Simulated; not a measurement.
**Gaps and decay in GaN/AlN stacks**

How do the layer thicknesses change the gap of GaN/AlN? The crystals are GaN zinc blende(001) and AlN zinc blende(001), on a common net of side 3.164 Å (-1.7 % and +1.7 % against typed lattice constants near PBE's). Layer spacings come from each crystal relaxed along the normal on that net, and the joins take bond lengths estimated from both crystals. The stacks are then relaxed. The first steps treat the bulk crystals alone. LDA has lattice constants of its own, so the true strain differs.

Program: an electronic-structure code. Level of theory: LDA DFT, plane waves, PAW files, in the first sound run; inputs show where later runs differ. Results are calculated unless marked as measured.

### Step 1. Starting point

Symmetry: I-4m2, No. 119, tetragonal system. Conventional cell: a = 3.164 Å, b = 3.164 Å, c = 4.603 Å, α = 90.00°, β = 90.00°, γ = 90.00°. Nearest to Ga lie 4 N at 1.96 Å. N has 4 Ga at 1.96 Å nearest. Farther neighbours and most contacts between anions are not listed.

### Step 2. Relaxing along the normal, strain -0.0166, crystal GaN zinc blende(001)

The crystal is held to the common net and relaxed along the normal.

input.yaml reads:

```yaml
crystal:
  lattice:
    - [3.164, 0.0, 0.0]
    - [0.0, 3.164, 0.0]
    - [0.0, 0.0, 4.6027998021]
  atoms:
    - { symbol: Ga, position: [0.0, 0.0, 0.0] }
    - { symbol: "N", position: [0.5, 0.0, 0.25] }
    - { symbol: Ga, position: [0.5, 0.5, 0.5] }
    - { symbol: "N", position: [0.0, 0.5, 0.75] }
kpoints:
  mp_grid: { grid: [8, 8, 6] }
scf:
  occupations: { method: fixed }
  max_iter: 120
hamiltonian:
  xc: lda
output: {}
relax:
  f_tol: 0.01
  max_steps: 40
  cell: { fix: [a, b, angles] }
```

On the command line:

```bash
dft run input.yaml --threads 4 --pin off --max-ram 10240MiB --backend cpu --events-out ev --progress --plain --runs-dir out
```

Numbers of over 12 decimals in the logs are rounded to 6 here.

Log:

```text
Engine: dft, x86_64-unknown-linux-gnu
Pseudopotentials: kind: paw
Pseudopotential: Ga, paw, valence charge 13, recommended cutoff 420 eV (normal), Ga.paw
Pseudopotential: N, paw, valence charge 5, recommended cutoff 420 eV (normal), N.paw
Functional definition: SPW92
  exchange = slater_x
  correlation = pw_c
Crystal: 4 atoms, lattice volume = 46.078 Å³
Basis set: ecut = 420 eV, 919 PW (Γ)
Bands: 22, of which v1, the nominal top of the filled ones, is band 18 counted from 1 (17 counted from 0)
Symmetry: 16 space group operations
Space group: I-4m2 (ITA 119), of the structure as read, at distance tolerance 3.6e-5 Å
k-points: 60 of 384 (time reversal used)
Non-local potential: Ga, projectors of the file, l = 0: 2, l = 1: 2, l = 2: 3, l = 3: 1
Non-local potential: N, projectors of the file, l = 0: 2, l = 1: 2, l = 2: 1
PAW form: soft (Blöchl's): semilocal exchange-correlation on the pseudo side does not see the compensation charge
PAW frozen core: Ga, regenerated for the run's functional, and the local potential with it (the file was generated under x = pbe(κ = 0.804, μ = 0.219515), c = pbe(β = 0.066725))
PAW frozen core: N, regenerated for the run's functional, and the local potential with it (the file was generated under x = pbe(κ = 0.804, μ = 0.219515), c = pbe(β = 0.066725))
PAW one-centre angular grid: Ga, 590 points (default); XC on 64 Gauss nodes
PAW one-centre angular grid: N, 110 points (default); XC on 64 Gauss nodes
Initial density: superposition of atomic densities (neutral atoms: chi_scale 0, normalization atom), corrected by the library's trained network
Initial wavefunctions: pseudopotential atomic-orbital guess
Functional: x = slater, c = lda
SCF iter   1: F=—  HF=-8164.133205 eV  |F-HF|=—  |Δ(HF+E_count)|=         —  Δρ=1.33e-2  dr2=7.88e-2  ethr=1.77e-3  ⟨swp⟩=4.4  Hψ=4586  notcnv=0  defer=83
preconditioner: auto → none  [insulator: Δε(μ)=1.532 eV  Ē_g=16.370 eV  n_scr=14 (ndim 8)  ℏωp=32.8 eV  f_vac=0.001  ε∞_Penn≈5.0]
SCF iter   2: F=—  HF=-8164.115095 eV  |F-HF|=—  |Δ(HF+E_count)|=   1.81e-2  Δρ=6.84e-3  dr2=1.56e-2  ethr=2.19e-4  ⟨swp⟩=2.2  Hψ=2396  notcnv=0  defer=120
SCF iter   3: F=—  HF=-8164.110424 eV  |F-HF|=—  |Δ(HF+E_count)|=   4.67e-3  Δρ=1.70e-3  dr2=5.40e-4  ethr=4.32e-5  ⟨swp⟩=2.0  Hψ=1850  notcnv=0  defer=120
SCF iter   4: F=—  HF=-8164.110213 eV  |F-HF|=—  |Δ(HF+E_count)|=   2.11e-4  Δρ=5.89e-4  dr2=4.99e-5  ethr=1.50e-6  ⟨swp⟩=2.8  Hψ=2473  notcnv=0  defer=118
SCF iter   5: F=—  HF=-8164.110183 eV  |F-HF|=—  |Δ(HF+E_count)|=   2.99e-5  Δρ=3.46e-5  dr2=2.43e-7  ethr=1.39e-7  ⟨swp⟩=2.1  Hψ=2339  notcnv=0
SCF iter   6: F=-8164.110183 eV  HF=-8164.110183 eV  |F-HF|=1.07e-8  |Δ(HF+E_count)|=   1.56e-8  Δρ=9.28e-6  dr2=1.81e-8  ethr=2.78e-10  ⟨swp⟩=4.0  Hψ=4768  notcnv=0
SCF 1 converged in 6 iterations: F = -8164.110183 eV  dr2 = 1.81e-8
  greatest PAW one-centre occupation: 0.996 electrons in one spin orbital (limit 2), on the Ga atom at site 2 (counted from 0), in its partial waves of l = 2
relax step   1: F+E_penalty+E_count = -8164.11018280 eV  Δ(F+E_penalty+E_count) = +0.000e0 eV  max|allowed force component| = 3.123e-17 eV/Å  Δτ_max = 0.0000 Å  P = -7.662 GPa  Ω = 46.078 Å³  fix = [a, b, alpha, beta, gamma]  reactions: a -6.322, b -6.322 GPa  (6 SCF iters, dr2 threshold 1.00e-7 eV, accepted)
Crystal: 4 atoms, lattice volume = 44.984 Å³
Basis set: ecut = 420 eV, 887 PW (Γ)
Initial density: handed on by an earlier stage of this run
Initial wavefunctions: those handed on with the density
iter 1 solved again at ethr=3.46e-5 eV; its pass at ethr=3.10e-3 eV (dr2=1.25e-2 eV) is discarded
SCF iter   1: F=—  HF=-8164.165729 eV  |F-HF|=—  |Δ(HF+E_count)|=         —  Δρ=5.15e-3  dr2=1.26e-2  ethr=3.46e-5  ⟨swp⟩=1.4  Hψ=6943  notcnv=0  defer=58
automatic band count: iteration 1 solves 21 bands in place of 22: the levels show a gap, and the empty bands left out lie too high to hold charge; the band table lists the bands solved (type scf.n_extra_bands for more)
preconditioner: auto → none  [insulator: Δε(μ)=1.873 eV  Ē_g=16.064 eV  n_scr=14 (ndim 8)  ℏωp=33.2 eV  f_vac=0.000  ε∞_Penn≈5.3]
SCF iter   2: F=—  HF=-8164.162816 eV  |F-HF|=—  |Δ(HF+E_count)|=   2.91e-3  Δρ=2.79e-3  dr2=2.78e-3  ethr=3.46e-5  ⟨swp⟩=2.2  Hψ=2390  notcnv=0  defer=60
SCF iter   3: F=—  HF=-8164.162055 eV  |F-HF|=—  |Δ(HF+E_count)|=   7.61e-4  Δρ=7.37e-4  dr2=1.45e-4  ethr=7.72e-6  ⟨swp⟩=2.0  Hψ=1784  notcnv=0  defer=60
SCF iter   4: F=—  HF=-8164.162042 eV  |F-HF|=—  |Δ(HF+E_count)|=   1.27e-5  Δρ=1.89e-4  dr2=8.70e-6  ethr=4.02e-7  ⟨swp⟩=2.5  Hψ=2503  notcnv=0  defer=8
SCF iter   5: F=-8164.162035 eV  HF=-8164.162035 eV  |F-HF|=3.83e-8  |Δ(HF+E_count)|=   7.03e-6  Δρ=4.31e-5  dr2=3.06e-7  ethr=1.11e-9  ⟨swp⟩=3.4  Hψ=6094  notcnv=0
SCF 2 converged in 5 iterations: F = -8164.162035 eV  dr2 = 3.06e-7
relax step   2: F+E_penalty+E_count = -8164.16203529 eV  Δ(F+E_penalty+E_count) = -5.185e-2 eV  max|allowed force component| = 1.006e-16 eV/Å  Δτ_max = 0.0000 Å  P = -3.230 GPa  Ω = 44.984 Å³  energy of the carried Pulay correction = +4.358e-3 eV  fix = [a, b, alpha, beta, gamma]  reactions: a -3.080, b -3.080 GPa  (5 SCF iters, dr2 threshold 4.00e-7 eV, accepted)
Crystal: 4 atoms, lattice volume = 44.417 Å³
Basis set: ecut = 420 eV, 855 PW (Γ)
iter 1 solved again at ethr=9.29e-6 eV; its pass at ethr=3.10e-3 eV (dr2=3.34e-3 eV) is discarded
SCF iter   1: F=—  HF=-8164.171469 eV  |F-HF|=—  |Δ(HF+E_count)|=         —  Δρ=2.75e-3  dr2=3.54e-3  ethr=9.29e-6  ⟨swp⟩=2.0  Hψ=6802  notcnv=0  defer=60
automatic band count: iteration 1 solves 21 bands in place of 22: the levels show a gap, and the empty bands left out lie too high to hold charge; the band table lists the bands solved (type scf.n_extra_bands for more)
preconditioner: auto → none  [insulator: Δε(μ)=1.928 eV  Ē_g=16.146 eV  n_scr=14 (ndim 8)  ℏωp=33.4 eV  f_vac=0.000  ε∞_Penn≈5.3]
SCF iter   2: F=—  HF=-8164.170648 eV  |F-HF|=—  |Δ(HF+E_count)|=   8.20e-4  Δρ=1.47e-3  dr2=7.53e-4  ethr=9.29e-6  ⟨swp⟩=2.4  Hψ=2440  notcnv=0  defer=60
SCF iter   3: F=—  HF=-8164.170441 eV  |F-HF|=—  |Δ(HF+E_count)|=   2.07e-4  Δρ=3.97e-4  dr2=3.99e-5  ethr=2.09e-6  ⟨swp⟩=2.0  Hψ=1785  notcnv=0  defer=60
SCF iter   4: F=—  HF=-8164.170440 eV  |F-HF|=—  |Δ(HF+E_count)|=   1.27e-6  Δρ=1.02e-4  dr2=2.46e-6  ethr=1.11e-7  ⟨swp⟩=2.5  Hψ=2503  notcnv=0
SCF iter   5: F=-8164.170438 eV  HF=-8164.170438 eV  |F-HF|=1.58e-8  |Δ(HF+E_count)|=   2.07e-6  Δρ=2.30e-5  dr2=8.78e-8  ethr=1.11e-9  ⟨swp⟩=5.0  Hψ=5766  notcnv=0
SCF 3 converged in 5 iterations: F = -8164.170438 eV  dr2 = 8.78e-8
relax step   3: F+E_penalty+E_count = -8164.17043793 eV  Δ(F+E_penalty+E_count) = -8.403e-3 eV  max|allowed force component| = 1.110e-16 eV/Å  Δτ_max = 0.0000 Å  P = -0.736 GPa  Ω = 44.417 Å³  energy of the carried Pulay correction = +6.658e-3 eV  fix = [a, b, alpha, beta, gamma]  reactions: a -1.150, b -1.150 GPa  (5 SCF iters, dr2 threshold 4.00e-7 eV, accepted)
[...]
relax step   4: F+E_penalty+E_count = -8164.17038243 eV  Δ(F+E_penalty+E_count) = +5.550e-5 eV  max|allowed force component| = 1.475e-16 eV/Å  Δτ_max = 0.0000 Å  P = -0.801 GPa  Ω = 44.432 Å³  energy of the carried Pulay correction = +6.598e-3 eV  fix = [a, b, alpha, beta, gamma]  reactions: a -1.201, b -1.201 GPa  (4 SCF iters, dr2 threshold 2.18e-8 eV, accepted)
[...]
relax step   5: F+E_penalty+E_count = -8164.16519255 eV  Δ(F+E_penalty+E_count) = +5.190e-3 eV  max|allowed force component| = 1.353e-16 eV/Å  Δτ_max = 0.0000 Å  P = -0.966 GPa  Ω = 44.432 Å³  fix = [a, b, alpha, beta, gamma]  reactions: a -1.312, b -1.312 GPa  stress off target by 2.73e-1 GPa on what of the cell is left free  SCF on the basis re-selected at this cell (its energy is not comparable with the rows above)  (5 SCF iters)
[...]
relax step   6: F+E_penalty+E_count = -8164.16540239 eV  Δ(F+E_penalty+E_count) = -2.098e-4 eV  max|allowed force component| = 8.500e-17 eV/Å  Δτ_max = 0.0000 Å  P = -0.775 GPa  Ω = 44.390 Å³  energy of the carried Pulay correction = +1.740e-4 eV  fix = [a, b, alpha, beta, gamma]  reactions: a -1.163, b -1.163 GPa  (4 SCF iters, dr2 threshold 1.86e-7 eV, accepted)
iter 1 solved again at ethr=2.51e-8 eV; its pass at ethr=3.10e-3 eV (dr2=9.02e-6 eV) is discarded
SCF iter   1: F=—  HF=-8164.165291 eV  |F-HF|=—  |Δ(HF+E_count)|=         —  Δρ=8.79e-6  dr2=1.43e-8  ethr=2.51e-8  ⟨swp⟩=3.1  Hψ=8409  notcnv=0  defer=117
preconditioner: auto → none  [insulator: Δε(μ)=1.902 eV  Ē_g=16.664 eV  n_scr=14 (ndim 8)  ℏωp=33.4 eV  f_vac=0.000  ε∞_Penn≈5.0]
SCF iter   2: F=—  HF=-8164.165291 eV  |F-HF|=—  |Δ(HF+E_count)|=   3.55e-7  Δρ=4.56e-6  dr2=4.80e-9  ethr=3.96e-11  ⟨swp⟩=2.0  Hψ=2398  notcnv=0  defer=40
SCF iter   3: F=—  HF=-8164.165291 eV  |F-HF|=—  |Δ(HF+E_count)|=   1.28e-9  Δρ=2.41e-6  dr2=7.06e-10  ethr=1.33e-11  ⟨swp⟩=2.0  Hψ=2296  notcnv=0  defer=40
SCF iter   4: F=—  HF=-8164.165291 eV  |F-HF|=—  |Δ(HF+E_count)|=  2.10e-10  Δρ=8.10e-7  dr2=2.09e-10  ethr=1.96e-12  ⟨swp⟩=2.0  Hψ=1689  notcnv=0  defer=40
SCF iter   5: F=-8164.165291 eV  HF=-8164.165291 eV  |F-HF|=9.09e-13  |Δ(HF+E_count)|=  3.18e-11  Δρ=1.20e-7  dr2=2.05e-12  ethr=1.00e-12  ⟨swp⟩=3.0  Hψ=5084  notcnv=0
SCF 7 converged in 5 iterations: F = -8164.165291 eV  dr2 = 2.05e-12
relax step   7: F+E_penalty+E_count = -8164.16529090 eV  Δ(F+E_penalty+E_count) = +1.115e-4 eV  max|allowed force component| = 8.847e-17 eV/Å  Δτ_max = 0.0000 Å  P = -0.778 GPa  Ω = 44.390 Å³  fix = [a, b, alpha, beta, gamma]  reactions: a -1.164, b -1.164 GPa  stress off target by 5.24e-3 GPa on what of the cell is left free  SCF on the basis re-selected at this cell (its energy is not comparable with the rows above)  (5 SCF iters)
basis re-selected at this cell: Δ(F+E_penalty+E_count) = +1.115e-4 eV, ΔP = -0.003 GPa vs the last step (what re-selecting the basis moved, of the pressure what is left beyond the Pulay correction that the steps carried, after the strain that the cell walked since its last selection, with what the two solves' SCF thresholds leave and, on support functions, any second-order correction that the steps lacked; it is no m [...]
SCF converged after 5 iterations
Free energy (F): -8164.165291 eV
Harris-Foulkes:  -8164.165291 eV  (|F-HF|=9.09e-13)
Internal energy: -8164.165291 eV  (E = F + TS)
E sigma→0 (E₀):  -8164.165291 eV
Fermi energy:    9.786024 eV
--- Per-component energies (eV) ---
  E_band       = -11.195388
  E_kinetic    = 495.595623
  E_local      = -3858.139942  (includes V_loc(G=0)·N_el)
  E_nonlocal   = 955.242031
  E_hartree    = 1773.400789
  E_xc         = -256.351172
  E_vxc        = -269.269340  (∫ρ·V_xc dr)
  E_paw        = -4069.930878  (= ΣΔE_a)
  E_vpaw       = -881.425346  (= ΣTr[D̂ρ^β])
  E_aug_tail   = 0.000023  (compensation charges beyond the density's cutoff)
  E_ewald      = -3207.598811
  E_core_change = 3.617048  (= ΣΔE_core)
  E_smearing   = -0.000000  (= −TS)
  E_closure    = -0.000000  (closes the sum)
  Σ components = -8164.165291   (vs F -8164.165291, Δ=0.00e0)
--- Forces (eV/Å), atoms counted from 1 ---
  atom   1  Ga    -0.00000000    -0.00000000     0.00000000
  atom   2  N      0.00000000     0.00000000     0.00000000
  atom   3  Ga    -0.00000000    -0.00000000    -0.00000000
  atom   4  N      0.00000000     0.00000000    -0.00000000
  max |Σ_I F_I| component: 5.55e-17 eV/Å
--- Stress (GPa, compression-positive) ---
       -1.164247       0.000000       0.000000
        0.000000      -1.164247       0.000000
        0.000000       0.000000      -0.005241
  P = ⅓ Tr σ = -0.7779 GPa (-7.779 kbar)
--- Relaxed structure (5 steps of the walk, 5 accepted, 2 SCFs on fresh bases) ---
  F+E_penalty+E_count = -8164.16529090 eV   max|allowed force component| = 8.847e-17 eV/Å   (the final SCF, on the basis selected at the relaxed cell)
  cell:  # Å, volume = 44.3897 Å³
    - [3.164, 0.0, 0]
    - [0.0, 3.164, 0]
    - [0, 0, 4.434134]
  atoms:
    - { symbol: Ga, position: [0, 0, 0] }
    - { symbol: N, position: [0.5, 0, 0.25] }
    - { symbol: Ga, position: [0.5, 0.5, 0.5] }
    - { symbol: N, position: [0, 0.5, 0.750000] }
```

It took 2.9 s on 4 threads of AMD EPYC 9R45, shared host; peak memory 0.45 GiB.

The steps of the relaxation:

```csv
step,energy less that of the first step (eV),largest force component (eV/Å),pressure (GPa),volume (Å³)
1,0.0000,0.0000,-7.66,46.08
2,-0.0519,0.0000,-3.23,44.98
3,-0.0603,0.0000,-0.74,44.42
4,-0.0602,0.0000,-0.80,44.43
5*,-0.0550,0.0000,-0.97,44.43
6,-0.0552,0.0000,-0.78,44.39
7*,-0.0551,0.0000,-0.78,44.39
```

Relaxation steps marked * repeat the geometry before them on a plane-wave basis chosen anew for their cell, so energy and pressure can jump there.

Forces are held to the 16 operations that the run works with; a distortion that breaks them can't arise in this run.

```csv
"conventional cell, symmetrised",before,after,change
a (Å),3.164,3.164,+0.0 %
b (Å),3.164,3.164,+0.0 %
c (Å),4.603,4.434,-3.7 %
volume (Å³/atom),11.52,11.10,-3.7 %
```

Final coordinates:

```xyz
4
Lattice="3.1640 0.0000 0.0000 0.0000 3.1640 0.0000 0.0000 0.0000 4.4341" Properties=species:S:1:pos:R:3 pbc="T T T"
Ga    0.0000    0.0000    0.0000
N     1.5820    0.0000    1.1085
Ga    1.5820    1.5820    2.2171
N     0.0000    1.5820    3.3256
```

This step gave:

| Quantity | Value |
| --- | --- |
| free energy | -8164.1653 eV |
| Fermi energy | 9.786 eV |
| pressure | -0.7779 GPa |

### Step 3. Band edges, strain -0.0166, crystal GaN zinc blende(001)

The band edges of this cell are searched, off the mesh as well.

input.yaml, as its differences from that of step 2:

```diff
@@ -4,3 +4,3 @@
     - [0.0, 3.164, 0.0]
-    - [0.0, 0.0, 4.6027998021]
+    - [0.0, 0.0, 4.434134451]
   atoms:
@@ -12,2 +12,3 @@
   mp_grid: { grid: [8, 8, 6] }
+  band_path: { path: [VBM, CBM], npoints: 24 }
 scf:
@@ -17,6 +18,7 @@
   xc: lda
-output: {}
-relax:
-  f_tol: 0.01
-  max_steps: 40
-  cell: { fix: [a, b, angles] }
+output:
+  eigenvalues: true
+checkpoint:
+  write: GaN.run
+  compress: false
+  write_wavefunctions: false
```

Log:

```text
[...]
Crystal: 4 atoms, lattice volume = 44.390 Å³
Basis set: ecut = 420 eV, 855 PW (Γ)
Bands: 22, of which v1, the nominal top of the filled ones, is band 18 counted from 1 (17 counted from 0)
Symmetry: 16 space group operations
[...]
k-points: 60 of 384 (time reversal used)
[...]
SCF iter   1: F=—  HF=-8164.186374 eV  |F-HF|=—  |Δ(HF+E_count)|=         —  Δρ=1.30e-2  dr2=7.09e-2  ethr=1.77e-3  ⟨swp⟩=4.5  Hψ=4617  notcnv=0  defer=92
[...]
SCF iter   6: F=-8164.165291 eV  HF=-8164.165291 eV  |F-HF|=5.73e-9  |Δ(HF+E_count)|=  5.80e-10  Δρ=8.07e-6  dr2=1.21e-8  ethr=2.78e-10  ⟨swp⟩=4.5  Hψ=4310  notcnv=0
SCF 1 converged in 6 iterations: F = -8164.165291 eV  dr2 = 1.21e-8
[...]
NSCF: frozen V_eff on 40 k-points
[...]
SCF converged after 6 iterations
Free energy (F): -8164.165291 eV
[...]
Internal energy: -8164.165291 eV  (E = F + TS)
E sigma→0 (E₀):  -8164.165291 eV
Fermi energy:    9.786055 eV
[...]
--- Band table (eV; the first three rows and the last of 60) ---
  k-point 0: bands = [... 14 lower, 6.8674, 9.7436, 9.7436, 9.7861, 11.6876, 12.9833, 16.3116, 20.0499]
  k-point 1: bands = [... 14 lower, 7.0296, 8.9689, 9.5038, 9.5038, 12.5265, 13.2566, 16.4236, 19.4244]
  k-point 2: bands = [... 14 lower, 7.4881, 7.6737, 8.9000, 8.9000, 13.7572, 13.9467, 16.6864, 18.1688]
  k-point 59: bands = [... 14 lower, 5.8774, 5.8774, 5.9106, 5.9106, 15.9841, 15.9841, 18.3038, 18.3038]
```

Elapsed: 1.3 s, on 4 threads; peak memory 0.43 GiB; 4.4 s of CPU time.

In the SCF lines HF is the Harris–Foulkes energy and dr2 the Hartree energy of the density residual, in eV; the loop may stop once dr2 is under the threshold and the program's other checks hold. Hψ counts applications of the Hamiltonian.

Numbers from this step:

* gap on the k-mesh: 1.902 eV
* gap on path: 1.902 eV, by band count; negative where bands overlap
* edge places on path: 0, 0 1/A along the path

Levels at VBM (eV): -6.30, -2.92, -2.92, -0.04, -0.04, 0.00, 1.90, 3.20, 6.53.

The searched edges give 1.90 eV, as on the mesh.

(Continued in part 2 of 4.)

[Logs are printed without paths, hosts, clocks, repeated set-up lines and the standing remarks that a program may print on its own settings, such as how far it seeks lower states.]

[Hosts, paths, dates, database ids (printed as entryN), source tags and the programs' standing remarks are cut or masked in the printed files.]
